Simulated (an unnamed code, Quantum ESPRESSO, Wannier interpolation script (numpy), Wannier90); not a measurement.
# 1T NbTe2 monolayer in the unnamed code and in Quantum ESPRESSO with Wannier90, part 2 of 2

The same cell of 1T NbTe2 monolayer goes through two programs. Which numbers are robust?

unnamed code, and Quantum ESPRESSO with Wannier90; PBE, plane waves, spinors with spin–orbit coupling; Wannier interpolation.

So far, spin Hall conductivity: step 7 (interpolation on dense meshes) -0.169.

### Step 9. Non-self-consistent run

Level of this step: PBE plane-wave DFT on spinors with spin-orbit coupling, PseudoDojo norm-conserving fully relativistic potentials (Quantum ESPRESSO).

This interface needs every point of a uniform mesh, without symmetry, and many empty states for the outer window.

nscf.in

```
&control
  calculation = 'nscf', prefix = 'w', outdir = './tmp', pseudo_dir = './pseudo', verbosity = 'low'
/
&system
  ibrav = 0, nat = 3, ntyp = 2
  ecutwfc = 70
  occupations = 'smearing', smearing = 'fd', degauss = 0.003675
  nbnd = 122
  noncolin = .true., lspinorb = .true.
  nosym = .true., noinv = .true.
/
&electrons
  conv_thr = 1e-09, mixing_beta = 0.4, mixing_mode = 'plain', electron_maxstep = 100, diago_full_acc = .true.
/
CELL_PARAMETERS angstrom
 3.65500004 -0.00000000 0.00000000
 -1.82750002 3.16532288 0.00000000
 0.00000000 0.00000000 16.49000000
ATOMIC_SPECIES
 Nb 1.0 Nb.upf
 Te 1.0 Te.upf
ATOMIC_POSITIONS crystal
 Nb 0.00000000 0.00000000 0.50000000
 Te 0.33333333 0.66666667 0.61303817
 Te 0.66666667 0.33333333 0.38696183
K_POINTS crystal
16
 0.0000000000 0.0000000000 0.0000000000 0.06250000
 0.0000000000 0.2500000000 0.0000000000 0.06250000
 0.0000000000 0.5000000000 0.0000000000 0.06250000
 ... (the rest of the uniform mesh)
```

Command:

```sh
OMP_NUM_THREADS=1 mpirun -n 4 pw.x -nk 4 -in nscf.in > nscf.out
```

The log of the run:

```text
[excerpt: banner, timings and solver notes left out]
[banner, memory and clock lines left out]
     bravais-lattice index     =            0
     lattice parameter (alat)  =       6.9069  a.u.
     unit-cell volume          =    1287.4271 (a.u.)^3
     number of atoms/cell      =            3
     number of atomic types    =            2
     number of electrons       =        45.00
     number of Kohn-Sham states=          122
     kinetic-energy cutoff     =      70.0000  Ry
     charge density cutoff     =     280.0000  Ry
[...]
14.3441  14.3441  14.8582  14.8582  16.3498  16.3498  16.7428  16.7428
    17.3450  17.3450  17.4217  17.4217  17.8811  17.8811  18.4268  18.4268
    18.5128  18.5128  19.0433  19.0433  19.2653  19.2653  19.8381  19.8381
    20.2919  20.2919  20.5797  20.5797  20.9677  20.9677  21.1139  21.1139
    21.4104  21.4104
     the Fermi energy is     2.3365 ev
     (compare with:     2.4487 eV, computed in scf)
     XML data file, pseudopotentials, collected wavefunctions
```

### Step 10. The interface to Wannier90

Overlaps between neighbouring points give spreads and the position operator; the spin matrices serve the spin current.

pw2wan.in

```
&inputpp
  outdir = './tmp', prefix = 'w', seedname = 'w'
  write_mmn = .true., write_amn = .true., write_spn = .true., spn_formatted = .true.
/
```

Command:

```sh
OMP_NUM_THREADS=1 mpirun -n 4 pw2wannier90.x -in pw2wan.in > pw2wannier90.out
```

The log of the run:

```text
[excerpt: banner, timings and solver notes left out]
[banner, memory and clock lines left out]
     Reading nscf_save data
     ./tmp/w.save/
     IMPORTANT: XC functional enforced from input :
     Exchange-correlation= PBE
                           (   1   4   3   4   0   0   0)
     Any further DFT definition will be discarded
     Please, verify this is what you really want
     Reading collected, re-writing distributed wavefunctions
      Spin CASE ( non-collinear )
  Wannier mode is: standalone
  -----------------
  *** Reading nnkp
  -----------------
[...]
0.000000    0.000000    2.255814  2  1  1    1.000000
[... cut ...]
  *** Compute  A projections
  Number of local k points =       16
  AMN calculated
  ---------------
  *** Compute  M
  ---------------
  Number of local k points =       16
  MMN calculated
  ------------------
  *** Compute  Spin
  ------------------
  Number of local k points =       16
  SPIN calculated
  *** Orbital terms are not computed
  *** SHC terms are not computed
  ----------------
  *** Write bands
  ----------------
  *** Plot info is not printed
  *** Parity info is not printed
  ------------
  *** Stop pp
  ------------
     Internal routines:
     Internal routines:
```

### Step 11. Wannier90

The subspace is chosen for smoothness across the zone with the frozen states kept; with no localisation steps the functions are the projections of the trial orbitals on that subspace.

w.win

```
num_wann = 28
num_bands = 94
exclude_bands = 1-28
dis_win_max = 20.59
dis_froz_max = 5.45
dis_num_iter = 100
dis_conv_tol = 1e-7
dis_mix_ratio = 0.8
num_iter = 0
conv_tol = 1e-6
conv_window = 4
num_print_cycles = 50
guiding_centres = true
spinors = true
spn_formatted = true
write_u_matrices = true
begin projections
f=0.000000,0.000000,0.500000:s;d
f=0.333333,0.666667,0.613038:s;p
f=0.666667,0.333333,0.386962:s;p
end projections
begin unit_cell_cart
ang
 3.65500004 -0.00000000 0.00000000
 -1.82750002 3.16532288 0.00000000
 0.00000000 0.00000000 16.49000000
end unit_cell_cart
begin atoms_frac
Nb 0.00000000 0.00000000 0.50000000
Te 0.33333333 0.66666667 0.61303817
Te 0.66666667 0.33333333 0.38696183
end atoms_frac
mp_grid = 4 4 1
begin kpoints
 0.0000000000 0.0000000000 0.0000000000
 0.0000000000 0.2500000000 0.0000000000
 0.0000000000 0.5000000000 0.0000000000
 ... (the rest of the uniform mesh)
end kpoints
```

Command:

```sh
OMP_NUM_THREADS=1 mpirun -n 4 wannier90.x w > wannier90.out
```

The log of the run:

```text
[excerpt: banners, tables of k-points and intermediate centres left out]
                                    SYSTEM
                                    ------
                              Lattice Vectors (Ang)
                    a_1     3.655000  -0.000000   0.000000
                    a_2    -1.827500   3.165323   0.000000
                    a_3     0.000000   0.000000  16.490000
                   Unit Cell Volume:     190.77702  (Ang^3)
                        Reciprocal-Space Vectors (Ang^-1)
                    b_1     1.719066   0.992503  -0.000000
[...]
 All done: wannier90 exiting
```

Numbers from this step:

```yaml
gauge_invariant_spread: 42.72 Å²
diagonal_spread: 0.1344 Å²
off_diagonal_spread: 13.59 Å²
total_spread: 56.44 Å²
```

Interpolated by postw90 (geninterp) along a path through the zone, the model misses the run's bands near the Fermi energy by 23 meV r.m.s. (75 meV at most).

### Step 12. Sums over the zone

The same sums are made on Wannier90's model.

A script takes Wannier90's subspace and gauge as they are, with no iterations of its own, and reads the exact spin matrices. Pairs of states closer than 0.02 eV are damped in the spin and orbital sums (the key broadening serves the optics alone). Meshes are rounded to multiples of the Wannier mesh, and the results are averaged over the point group, which imposes its zeros and equalities. The cell holds 16.5 Å along the normal, vacuum included. Logs give S/cm of that cell; tables and results give the sheet's conductance, and components with a current or field along the normal have no meaning.

berry.in

```
seed = w
model = wannier90
reduce_mesh = true
fermi_energy = 2.44873
temperature = 100
threads = 4
electrons = 17
meshes = 52 52 1  112 112 1  164 164 1
outer_window = -10.23 20.59
frozen_window = -10.23 5.45
broadening = 0.1
```

Command:

```sh
python berry.py berry.in
```

The log of the run:

```text
Wannier interpolation of Berry-phase quantities

 bands 94, functions 28, k-points 16 (4 4 1), neighbours 8
 states in the outer window: 78 to 92; frozen: 22 to 24
 subspace: Omega_I = 42.7163 A^2 [...]; least singular value of the projections 2.62e-01; [...]; share on the trial orbitals 0.9370
 total spread 56.4428 A^2
   n      centre (A)                     spread (A^2)
   1    0.0000    0.0000    8.2450     2.8730
   2    0.0000    0.0000    8.2450     2.8730
   3    0.0000    0.0000    8.2450     1.7768
   4    0.0000    0.0000    8.2450     1.7768
   5    0.0000    0.0000    8.2450     1.7206
   6    0.0000    0.0000    8.2450     1.7206
[...]
sums are averaged over 24 operations of the point group (12 with time reversal)
 Fermi level of the model for 17 electrons at 100 K: 2.3676 eV (-81 meV from the typed one)
 model ready after 1 s

 anomalous Hall conductivity at the Fermi level (S/cm)
   mesh            T = 0: yz          zx          xy    |  T: yz          zx          xy       seconds   points summed
   52   52    1          0.0         0.0         0.0  |         0.0         0.0         0.0       0.9      2704
  112  112    1          0.0         0.0         0.0  |         0.0         0.0         0.0       0.5      1280
  164  164    1          0.0         0.0         0.0  |         0.0         0.0         0.0       0.9      2576
 mesh 52 52 1: spin Hall z:xy x:yz y:zx     -62.6      -7.5      -4.5; orbital      56.1     145.8     884.6; Nernst   0.000   0.000   0.000
 mesh 112 112 1: spin Hall z:xy x:yz y:zx     -62.3      -7.5      -4.3; orbital      55.3     145.7     885.9; Nernst   0.000   0.000   0.000
 mesh 164 164 1: spin Hall z:xy x:yz y:zx     -63.4      -7.5      -4.6; orbital      55.8     145.7     884.9; Nernst   0.000   0.000   0.000
 largest part removed by the averaging on the shifted mesh 52 52 1 (noise of model and mesh): ahc 0, shc 1, ohc 2

 at the Fermi level, T = 100 K: states below 17.000, density of states 2.842 /eV a cell
[...]
plasma energies xx yy zz (eV):    2.563    2.563    0.000
[...]
spin Hall conductivity ((hbar/e) S/cm); rows current, columns field
   x       -67.0        0.0        0.0
             0.0       67.0       -7.5
             0.0        4.6        0.0
   y         0.0       67.0        7.5
            67.0        0.0        0.0
            -4.6        0.0        0.0
   z         0.0      -63.4        0.0
            63.4        0.0        0.0
             0.0        0.0        0.0
 orbital (atom-centred) Hall conductivity ((hbar/e) S/cm); rows current, columns field
   x       148.7        0.0        0.0
             0.0     -148.7      145.7
             0.0     -884.9        0.0
   y         0.0     -148.7     -145.7
          -148.7        0.0        0.0
           884.9        0.0        0.0
   z         0.0       55.8        0.0
           -55.8        0.0        0.0
             0.0        0.0        0.0
[...]
done after 3 s
```

The job ended after 3.4 s (4 threads; peak memory 0.14 GiB; 11 s of CPU time).

Counting electrons on the dense mesh moves the Fermi energy by -81 meV from the typed one; the mesh and smearing of the self-consistent run and the miss of the model all enter. All sums of the script use the moved value.

The model follows the run's bands within 1.5 eV of the Fermi energy to 23 meV r.m.s. and 75 meV at worst, inside the 50 and 400 meV that were set as limits.

On the meshes from coarse to fine the spin Hall component z:xy at 100 K reads -0.266, -0.265 and -0.270 (hbar/e) e²/h. The last step changes it by about 2 %, so at the Fermi energy the sum has settled for this model.

### Step 13. Side by side

Potentials: PAW in the unnamed code, norm-conserving in Quantum ESPRESSO. Cutoffs 420 and 952.4 eV, self-consistent meshes 7×7×1 and 7×7×1, smearing 0.05 and 0.05 eV.

```csv
quantity,unnamed code,Quantum ESPRESSO
spin Hall conductivity ((hbar/e) e²/h),-0.169,-0.27
"miss along the path near the Fermi energy, r.m.s. (eV)",0.02789,0.0234
```

The runs together. Spin Hall conductivity against shift of the Fermi energy, zero at the neutral filling; values in (hbar/e) e²/h:

```csv
shift of the Fermi energy (eV),unnamed code,Quantum ESPRESSO
-1.50,-1.22,-1.05
-1.40,-1.34,-0.958
-1.35,-1.36,-0.867
-1.25,-1.20,-0.67
-1.20,-1.11,-0.593
-1.10,-0.901,-0.471
-1.00,-0.672,-0.375
-0.95,-0.575,-0.338
-0.85,-0.395,-0.298
-0.75,-0.346,-0.376
-0.70,-0.632,-0.552
-0.60,-1.77,-1.81
-0.55,-1.23,-1.68
-0.45,-0.628,-0.742
-0.35,-0.6,-0.673
-0.30,-0.695,-0.725
-0.20,-0.656,-0.634
-0.10,-0.299,-0.095
-0.05,-0.161,-0.201
0.00,-0.169,-0.27
0.05,-0.177,-0.243
0.10,-0.173,-0.212
0.20,-0.149,-0.169
0.30,-0.193,-0.207
0.35,-0.22,-0.235
0.45,-0.316,-0.315
0.55,-0.491,-0.464
0.60,-0.654,-0.593
0.70,-1.17,-1.10
0.75,-1.40,-1.46
0.85,-0.882,-1.01
0.95,-0.474,-0.382
1.00,-0.207,-0.099
1.10,-0.009,0.007
1.20,-0.986,-1.32
1.25,-1.33,-1.40
1.35,-1.11,-1.09
1.40,-0.413,-0.179
1.50,1.34,1.30
```

### Step 14. A check by hand

The log gives -63.4 (ħ/e) × S/cm for a cell 16.49 Å high. A sheet's conductance is that value times the height: -63.4 S/cm × 16.49×10⁻⁸ cm = -1.045×10⁻⁵ S. One quantum is e²/h = 3.874×10⁻⁵ S, so the sheet carries -0.270 (ħ/e) × e²/h, whatever the vacuum.

### Step 15. Outcome

```
spin Hall conductivity, unnamed          : -0.169 (hbar/e) e²/h
spin Hall conductivity, Quantum ESPRESSO : -0.27 (hbar/e) e²/h
```

What this shows: The spin Hall conductivities, -0.169 and -0.27, differ by 37 % of the larger, more than the last mesh step of either sum. The cause can lie in the models or in the self-consistent states themselves; these runs don't tell which. In doubt for the unnamed code: the spin Hall value (on the coarsest mesh the averaging over the point group removed a part that isn't small against it). Over the scan the two curves (z:xy) lie furthest apart at a shift of -1.30 eV (-1.3 against -0.76), which is 30 % of the larger curve's peak. Both models are summed by one script on like meshes, so this tests the states and the Wannier functions, not the sum. The spin operators differ too: projected for the unnamed code, exact for Quantum ESPRESSO. The orbital Hall values in the logs, 0.112 and 0.238, use the same shells but different trial orbitals. Only the intrinsic part is computed; wherever there are carriers, scattering adds side-jump and skew parts of either sign.

[Logs and program files are shortened in this print: banners, set-up blocks, solver, clock and traceback lines can be left out without a mark of their own.]

[Logs are printed without paths, hosts, clocks, repeated set-up lines and the standing remarks that a program may print on its own settings, such as how far it seeks lower states.]

[Hosts, paths, dates, database ids (printed as entryN), source tags and the programs' standing remarks are cut or masked in the printed files.]

[Where a cell is said to come from a database of computed structures, the database is the Materials Project.]

[Lattice constants of own cells that a recipe calls measured were typed without a cited source.]

[This study's Quantum ESPRESSO runs used version 7.5.]
